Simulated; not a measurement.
# Cooling TeO2 (96 atoms) from the melt by DFT dynamics, part 4 of 5

What local order forms when TeO2 (96 atoms) is quenched by DFT dynamics?

Kohn-Sham DFT, r2SCAN+D3(BJ), PAW (set soft_2), plane waves.

The cell: 64 O and 32 Te. Only the Γ point is sampled, in a cell whose shortest periodic width is 11 Å. Spin–orbit coupling is left out.

So far, density (g/cm³): step 5 (distances and neighbours late in the run) 5.65; step 8 (structure statistics late in the run) 5.65.

## Step 10: Local order after relaxation

Density 5.50 g/cm³, 16.05 Å³ an atom.

g(r), total and by pair (bins of 0.2 Å):

```
r (Å)  total   O-O  O-Te  Te-Te
 1.40   0.07  0.15  0.00   0.00
 1.60   0.00  0.00  0.00   0.00
 1.80   1.19  0.00  2.69   0.00
 2.00   2.10  0.00  4.74   0.00
 2.20   0.70  0.00  1.59   0.00
 2.40   0.29  0.20  0.46   0.00
 2.60   1.08  1.94  0.48   0.00
 2.80   1.52  3.05  0.38   0.00
 3.00   1.08  1.68  0.76   0.00
 3.20   0.85  1.00  0.77   0.59
 3.40   0.78  0.68  0.70   1.53
 3.60   0.94  0.62  0.78   2.85
 3.80   0.79  0.45  0.89   1.75
 4.00   0.88  0.62  0.90   1.88
 4.20   1.04  1.09  0.98   1.08
 4.40   1.02  0.91  1.11   1.11
 4.60   1.21  0.89  1.57   1.14
 4.80   1.23  1.42  1.17   0.72
 5.00   1.01  1.23  0.86   0.76
 5.20   0.90  1.04  0.80   0.71
 5.40   1.09  1.15  1.06   1.03
 5.60   0.93  0.91  1.00   0.73
```

Bonds by pair of elements; cutoffs follow the first minimum of g(r), held within bounds set by covalent radii, and pairs that aren't listed don't count as bonded:

```
pair A-B  cutoff (Å)  bonds  mean length (Å)  spread (Å)  shortest (Å)  B about A  A about B
     O-O        1.49      1             1.44           0          1.44      0.031      0.031
    O-Te        2.43    123             2.01       0.136          1.79       1.92       3.84
```

How many atoms have how many bonded neighbours:

```
element  mean  1   2   3   4  5  6
      O  1.95  7  53   4   0  0  0
     Te  3.84  0   0  10  18  3  1
```

Bond angles (no mean is given where the spread exceeds 20°):

```
  angle  count  mean (°)  spread (°)
 O-Te-O    183         -           -
Te-O-Te     63       125        15.7
 O-O-Te      2       113         0.7
```

Bond length by coordination (bonds to H left out):

```
element  coordination  atoms  mean bond length (Å)
      O             1      7                  1.84
      O             2     53                  1.99
      O             3      4                  2.15
     Te             3     10                  1.95
     Te             4     18                  2.02
     Te             5      3                  2.01
     Te             6      1                  2.18
```

Rings of the network by King's shortest-path rule, up to 12 atoms, one path for each pair of neighbours; H, halogens, alkali and alkaline-earth atoms are left out, and the last column divides by all other atoms, bonded or not:

```
ring size (atoms)  rings  per network atom
                4      7             0.073
                5      1              0.01
                6      5             0.052
                8      7             0.073
               10      4             0.042
               12      5             0.052
```

For some of the pairs, g(r) has its first main peak near 2.8 Å (O-O), 1.9 Å (O-Te) and 3.6 Å (Te-Te). Counting bonds as in the table, 83 % of O atoms have 2 and 56 % of Te atoms have 4 bonded neighbours. 1 O–O bond of about 1.44 Å is present, a peroxide length; random starts, short melts and fast quenches favour such defects. Rings of 4 and 8 atoms are the most common (24 % each of those counted); sizes run from 4 to 12, where the search stops.

## Step 11: Single point of the relaxed cell

One more single point at the end of the walk gives the fuller output and checks the residual forces.

The input, input.yaml:

```yaml
crystal:
  lattice:
    - [11.49196, 0.06115, 0.01675]
    - [0.06115, 11.5439, -0.32068]
    - [0.01675, -0.32068, 11.62548]
  atoms:
    - { symbol: O, position: [0.22108, 0.12604, 0.68168] }
    - { symbol: O, position: [0.12699, 0.79069, 0.88652] }
    - { symbol: O, position: [0.66751, 0.10775, 0.83479] }
    - { symbol: O, position: [0.95634, 0.2225, 0.64019] }
    [... 86 atom lines left out ...]
    - { symbol: Te, position: [0.80817, 0.94392, 0.14076] }
    - { symbol: Te, position: [0.56356, 0.22233, 0.56685] }
    - { symbol: Te, position: [0.62507, 0.42186, 0.83291] }
    - { symbol: Te, position: [0.69255, 0.5967, 0.10955] }
    - { symbol: Te, position: [0.9318, 0.79294, 0.79818] }
    - { symbol: Te, position: [0.3761, 0.13612, 0.0696] }
kpoints:
  mp_grid: { grid: [1, 1, 1] }
hamiltonian:
  xc: r2scan
  dispersion: d3bj
scf:
  occupations: { method: fermi_dirac, width: 0.05 }
output:
  forces: true
  stress: true
  populations: true
  dos:
    method: { smearing: { sigma: 0.1 } }
    de: 0.1
    projected: { site_lists: { O: [O], Te: [Te] } }
  eigenvalues: true
  write_density: true
  write_potential: true
  volumetric_format: npy
  elf: true
```

The run is started by

```
> dft run input.yaml --threads 32 --pin off --max-ram 143360MiB --backend cuda --events-out ev --progress --plain --runs-dir out
```

Numbers of over 12 decimals in the logs are rounded to 6 here.

Output:

```text
[...]
GPU FFT provider: cuFFT
GPU libraries: cuBLAS 13.8.1, cuFFT 12.4.0, cuSOLVER 12.3.2
[...]
Crystal: 96 atoms, lattice volume = 1541.031 Å³
Basis set: ecut = 500 eV, 39057 PW (Γ), exchange–correlation on 360×360×360 points (64 copies of the dense FFT grid, shifted against one another)
Bands: 544, of which v1, the nominal top of the filled ones, is band 448 counted from 1 (447 counted from 0)
Symmetry: 1 space group operations
[...]
k-points: 1
[...]
GPU buffer pool allocated for 729000 grid points (all kernels)
[...]
SCF iter   1: F=—  HF=-260151.806126 eV  |F-HF|=—  |Δ(HF+E_count)|=         —  Δρ=9.21e-3  dr2=1.82e0  dr2_τ=4.58e0  ethr=1.77e-3  ⟨swp⟩=7.0  Hψ=2577  notcnv=0
[...]
SCF iter  11: F=-260153.203548 eV  HF=-260153.203548 eV  |F-HF|=3.09e-8  |Δ(HF+E_count)|=   3.18e-8  Δρ=1.36e-6  dr2=3.71e-8  dr2_τ=2.24e-9  ethr=1.12e-11  ⟨swp⟩=19.0  Hψ=5940  notcnv=0
SCF 1 converged in 11 iterations: F = -260153.203548 eV  dr2 = 3.71e-8
[...]
SCF converged after 11 iterations
Free energy (F): -260153.203548 eV
[...]
Internal energy: -260153.203548 eV  (E = F + TS)
E sigma→0 (E₀):  -260153.203548 eV
Entropy (-TS):   -0.000000 eV (-0.000 meV/atom)
Fermi energy:    8.632471 eV
[...]
--- Forces (eV/Å), atoms counted from 1 ---
[... 96 lines of forces left out ...]
  max |Σ_I F_I| component: 5.41e-5 eV/Å
--- Stress (GPa, compression-positive) ---
       -0.007885       0.002639       0.016432
        0.002639      -0.004698       0.001892
        0.016434       0.001891      -0.012954
  P = ⅓ Tr σ = -0.0085 GPa (-0.085 kbar)
--- Band table (eV) ---
[... left out ...]
--- Löwdin populations: 96 sites ---
  site symbol       q [e]
[... 96 lines, one an atom, left out ...]
  spilling = 0.007720 (of n_electrons = 896.000000)
```

It took 3.4 s on 1 × NVIDIA GB200 with 32 threads of Arm Neoverse V2, shared host; peak memory 2.9 GiB; 23 s of CPU time.

That memory is the host's; the program planned up to 5.8 GiB on the GPU.

The run gave:

* free energy: -260153.2035 eV
* free energy per atom: -2709.9292 eV/atom
* SCF cycles: 11
* pressure: -0.008512 GPa
* r.m.s. force component: 0.00888 eV/Å
* longest force: 0.04244 eV/Å
* Fermi energy: 8.632 eV
* gap (highest filled to lowest empty level): 1.831 eV
* spilling of the projection: 0.00772

Löwdin charges by element and coordination (they lack the spilled electrons, 0.072 e an atom on average):

```
element  coordination  atoms  mean charge (e)  spread   least    most
      O           all     64           -0.863  0.0766  -0.931  -0.456
      O             1      7           -0.896  0.0129  -0.915  -0.878
      O             2     53           -0.859  0.0828  -0.931  -0.456
      O             3      4           -0.869  0.0224  -0.900  -0.837
     Te           all     32             1.94   0.261    1.07    2.72
     Te             3     10             1.77   0.343    1.07    1.98
     Te             4     18             1.99  0.0348    1.91    2.05
     Te             5      3             2.24   0.343    1.96    2.72
     Te             6      1             1.98       0    1.98    1.98
```

States in the cell by windows of 1 eV, zero at the Fermi level; some projections on atomic orbitals stand beside the total:

```
from (eV)  to (eV)  total   O p  Te p  Te s  O s
      -18      -17    1.1   0.1   0.1   0.1  0.8
      -17      -15    0.0   0.0   0.0   0.0  0.0
      -15      -14    2.1   0.7   0.1   1.1  0.2
      -14      -13   15.9   5.4   0.5   8.6  1.3
      -13      -12   19.1   6.1   1.0   9.6  2.3
      -12      -11   15.0   4.7   1.0   7.1  2.2
      -11      -10    9.9   2.9   0.8   4.6  1.6
      -10       -9    2.7   0.8   0.4   1.0  0.4
       -9       -8   32.7  20.5  10.2   0.9  0.8
       -8       -7   44.1  28.3  12.4   1.3  1.6
       -7       -6   42.3  28.6   9.9   1.4  1.9
       -6       -5   47.4  36.3   7.4   1.2  1.7
       -5       -4   74.5  65.2   5.3   1.3  1.2
       -4       -3   89.1  80.3   4.1   2.5  0.6
       -3       -2   45.7  35.1   4.7   4.6  0.3
       -2       -1    5.9   3.4   2.0   0.4  0.0
       -1        0    1.6   0.5   1.0   0.0  0.0
        0        1    3.4   0.7   2.0   0.2  0.3
        1        2   26.1   5.6  15.6   1.0  2.3
        2        3   38.3   8.4  23.4   0.9  3.0
        3        4   38.6  10.1  22.5   1.1  2.0
```

Between -26 and -18 eV lie 127 more states.

The stored curve holds about 576 of the 896 electrons; the rest, give or take the few that broadening carries across the Fermi level, lie in deeper levels below its range.

Not all projections were asked for or kept, so they needn't add up to the total.

The levels nearest the highest filled one (over half full), pooled over k-points and spins:

```
level less the highest filled one (eV)  occupation
                                 -1.23           2
                                 -1.19           2
                                 -1.01           2
                                -0.909           2
                                -0.214           2
                                     0           2
                                  1.83           0
                                  1.95           0
                                  2.00           0
                                  2.22           0
                                  2.30           0
                                  2.41           0
```

Mean Löwdin charges: O -0.86, Te +1.94 e (they miss 0.77 % of the electrons, so they add up to more than the cell's charge).

A closer look about O41, which has 3 bonded neighbours where the commonest count for O is 2: 13 atoms, nearest first, numbered in the order of the input, with positions taken from that point.

```
atom      x      y      z  distance (Å)  bonds  Löwdin charge (e)
 O41   0.00   0.00   0.00          0.00      3              -0.90
Te66   0.16  -2.12  -0.43          2.17      4               1.98
Te76   1.77   1.02   0.73          2.17      5               1.96
Te89  -0.85   1.61  -1.20          2.18      4               2.02
 O19   0.79   2.31  -0.41          2.48      2              -0.85
 O63  -1.25  -1.73  -1.58          2.66      2              -0.90
 O62  -1.77   1.95   0.44          2.67      2              -0.88
 O46   1.80  -1.65  -1.26          2.75      2              -0.91
 O32   0.99   1.89   2.32          3.16      2              -0.93
 O56   2.92   0.75  -1.12          3.22      3              -0.87
  O9   0.97   0.34  -3.19          3.35      2              -0.90
Te70  -3.22  -0.85   0.92          3.45      3               1.95
Te78  -1.01   2.17   2.80          3.68      4               2.00
```

The column of bonds counts only the pairs O-O within 1.49 Å, O-Te within 2.43 Å; other neighbours, such as metal atoms beside each other in a compound, aren't counted, and periodic images can show an atom twice.

## Step 12: Functional HSE06+D3(BJ) (420 eV)

HSE06 mixes in a quarter of exact exchange at short range, which counters self-interaction, at a higher cost. Besides, the parameters of the dispersion term change with the functional and the cutoff goes from 500 to 420 eV.

This step: Kohn-Sham DFT, HSE06+D3(BJ), PAW (set soft_2), plane waves.

input.yaml, the sections that differ from step 11:

```yaml
hamiltonian:
  xc: hse06
  dispersion: d3bj
output:
  forces: true
  stress: true
  populations: intrinsic
  dos:
    method: { smearing: { sigma: 0.1 } }
    de: 0.1
    projected: { site_lists: { O: [O], Te: [Te] } }
  eigenvalues: true
# crystal, kpoints, scf: as in step 11
```

Output:

```text
[...]
Warning: output.stress: scf.exx.energy_threshold = 1e-6 eV is looser than the 1.6e-7 eV advised for a stress under a hybrid functional (1e-8 eV for each atom of the cell: 96, of which 16 are counted). Every SCF of the exchange loop can meet its threshold on dr2 while the loop round them stops early: [...]
exact exchange: scf.exx.singularity resolves to wigner_seitz, which cuts the screened interaction at the faces of the exchange supercell's Wigner-Seitz cell, so that each pair interacts once, at the shortest of its separations (the periodic images that this leaves out come, [...]
[...]
Crystal: 96 atoms, lattice volume = 1541.031 Å³
Basis set: ecut = 420 eV, 30137 PW (Γ), exchange–correlation on 160×160×160 points (8 copies of the dense FFT grid, shifted against one another)
Bands: 544, of which v1, the nominal top of the filled ones, is band 448 counted from 1 (447 counted from 0)
Symmetry: 1 space group operations
[...]
k-points: 1
[...]
SCF iter   1: F=—  HF=-259618.489620 eV  |F-HF|=—  |Δ(HF+E_count)|=         —  Δρ=4.88e-3  dr2=7.76e-1  ethr=1.77e-3  ⟨swp⟩=12.0  Hψ=2302  notcnv=0
[...]
SCF iter   2: F=—  HF=-259618.566205 eV  |F-HF|=—  |Δ(HF+E_count)|=   7.66e-2  Δρ=5.97e-3  dr2=1.15e0  ethr=8.66e-5  ⟨swp⟩=10.0  Hψ=1558  notcnv=0
[...]
SCF iter   7: F=-259618.369800 eV  HF=-259618.369776 eV  |F-HF|=2.37e-5  |Δ(HF+E_count)|=   1.49e-4  Δρ=9.79e-5  dr2=9.73e-5  ethr=4.67e-8  ⟨swp⟩=4.0  Hψ=1142  notcnv=0  defer=1
SCF 1 stopped early in 7 iterations: F = -259618.369800 eV  dr2 = 9.73e-5
[...]
Exchange kernel: α = 0.2500, screened, ω = 0.2079 Å⁻¹, Wigner–Seitz truncation, v(0) = 966.6317 eV·Å³, q-mesh 1×1×1, nearest image of the exchange supercell L = 11.49 Å, pair-density grid 60×60×60, without the augmentation charges, whose exchange is taken in its separable form (sized by the pseudopotential files, [...]
Frozen-core exchange: fock
SCF iter   1: F=—  HF=-259735.146866 eV  |F-HF|=—  |Δ(HF+E_count)|=         —  Δρ=9.13e-3  dr2=1.41e0  ethr=1.09e-7  ⟨swp⟩=14.0  Hψ=3786  notcnv=0  reapply=1
[...]
SCF iter   2: F=—  HF=-259734.768933 eV  |F-HF|=—  |Δ(HF+E_count)|=   3.78e-1  Δρ=6.50e-3  dr2=4.48e-1  ethr=1.09e-7  ⟨swp⟩=5.0  Hψ=2401  notcnv=0
[...]
SCF iter   8: F=-259735.053371 eV  HF=-259735.053421 eV  |F-HF|=4.97e-5  |Δ(HF+E_count)|=   4.71e-4  Δρ=6.07e-5  dr2=1.27e-4  ethr=6.66e-9  ⟨swp⟩=3.0  Hψ=2284  notcnv=0
SCF 2 stopped early in 8 iterations: F = -259735.053371 eV  dr2 = 1.27e-4
  Residual-converged pass: ⟨swp⟩=4.0  Hψ=1671  notcnv=0  max |occ|·‖R‖ = 3.8e-6 eV (tolerance 6.7e-6 eV)  dr2=1.27e-4  dr2_onsite=2.90e-6  max |Δocc| = 2.4e-17
[...]
hybrid outer 1: dexx = +4.348e-1 eV, tail = 2.20e-3 eV
[...]
Frozen-core exchange: fock
SCF iter   1: F=—  HF=-259735.044776 eV  |F-HF|=—  |Δ(HF+E_count)|=         —  Δρ=1.08e-4  dr2=1.88e-4  ethr=1.23e-6  ⟨swp⟩=8.0  Hψ=1166  notcnv=0
[...]
SCF iter   8: F=-259735.044783 eV  HF=-259735.044783 eV  |F-HF|=2.33e-9  |Δ(HF+E_count)|=   4.07e-9  Δρ=5.05e-7  dr2=7.59e-9  ethr=7.57e-12 (applied; sched 2.23e-12)  ⟨swp⟩=2.0  Hψ=996  notcnv=0
SCF 3 converged in 8 iterations: F = -259735.044783 eV  dr2 = 7.59e-9
[...]
hybrid outer 2: dexx = +2.995e-5 eV, tail = 3.81e-7 eV, Δε = 4.70e-3 eV (about 1.02e-4 eV left of the loop's levels), ΔF = 2.17e-2 eV/Å (tail 2.20e-3)
[...]
Frozen-core exchange: fock
SCF iter   1: F=—  HF=-259735.044783 eV  |F-HF|=—  |Δ(HF+E_count)|=         —  Δρ=1.84e-6  dr2=3.19e-8  ethr=2.13e-10  ⟨swp⟩=16.0  Hψ=1916  notcnv=0  reapply=1
[...]
SCF iter   2: F=-259735.044783 eV  HF=-259735.044783 eV  |F-HF|=2.27e-9  |Δ(HF+E_count)|=   3.84e-9  Δρ=5.21e-7  dr2=4.28e-9  ethr=9.89e-12 (applied; sched 2.59e-12)  ⟨swp⟩=3.0  Hψ=1300  notcnv=0
SCF 4 converged in 2 iterations: F = -259735.044783 eV  dr2 = 4.28e-9
[...]
hybrid SCF converged: 3 outer / 18 inner (+7 warm-up), last move |dexx| = 7.84e-9 eV, tail = 9.17e-9 eV
Stability not checked: this state was not tested for a lower state beside it, because the functional holds exact exchange (a hybrid, or Hartree-Fock), whose exchange loop this test does not read (fock_operator; see scf.lower_state_search)
Free energy (F): -259735.044783 eV
Frozen-core exchange: fock
[...]
Internal energy: -259735.044783 eV  (E = F + TS)
E sigma→0 (E₀):  -259735.044783 eV
Fermi energy:    8.575762 eV
[...]
Σ components = -259735.044783   (vs F -259735.044783, Δ=2.91e-11)
--- Forces (eV/Å), atoms counted from 1 ---
[... 96 lines of forces left out ...]
  max |Σ_I F_I| component: 5.04e-5 eV/Å
--- Stress (GPa, compression-positive) ---
       -3.030472      -0.029607      -0.017915
       -0.029606      -3.074276      -0.046075
       -0.017915      -0.046075      -3.076156
  P = ⅓ Tr σ = -3.0603 GPa (-30.603 kbar)
--- Band table (eV) ---
[... left out ...]
--- intrinsic populations: 96 sites ---
  site symbol       q [e]
[... 96 lines, one an atom, left out ...]
  spilling = -0.000000 (of n_electrons = 896.000000)
```

It took 17 s on 1 × NVIDIA GB200 with 32 threads; peak memory 6.6 GiB; 3.6 min of CPU time.

That memory is the host's.

The program notes that the exchange threshold is loose for the stress.

Geometry and reference: those of the single point of the relaxed cell.

Forces differ from those of the single point of the relaxed cell by 221 meV/Å r.m.s.; the pressure by -3.1 GPa and the gap by +0.65 eV.

Read from the output:

```
free energy                                      : -259735.0448 eV
free energy per atom                             : -2705.5734 eV/atom
SCF cycles                                       : 25
pressure                                         : -3.06 GPa
r.m.s. force component                           : 0.2224 eV/Å
longest force                                    : 0.7492 eV/Å
Fermi energy                                     : 8.576 eV
gap (highest filled to lowest empty level) : 2.477 eV
```

[end of part 4 of 5]

[Logs are printed without paths, hosts, clocks, repeated set-up lines and the standing remarks that a program may print on its own settings, such as how far it seeks lower states.]

[Hosts, paths, dates, database ids (printed as entryN), source tags and the programs' standing remarks are cut or masked in the printed files.]
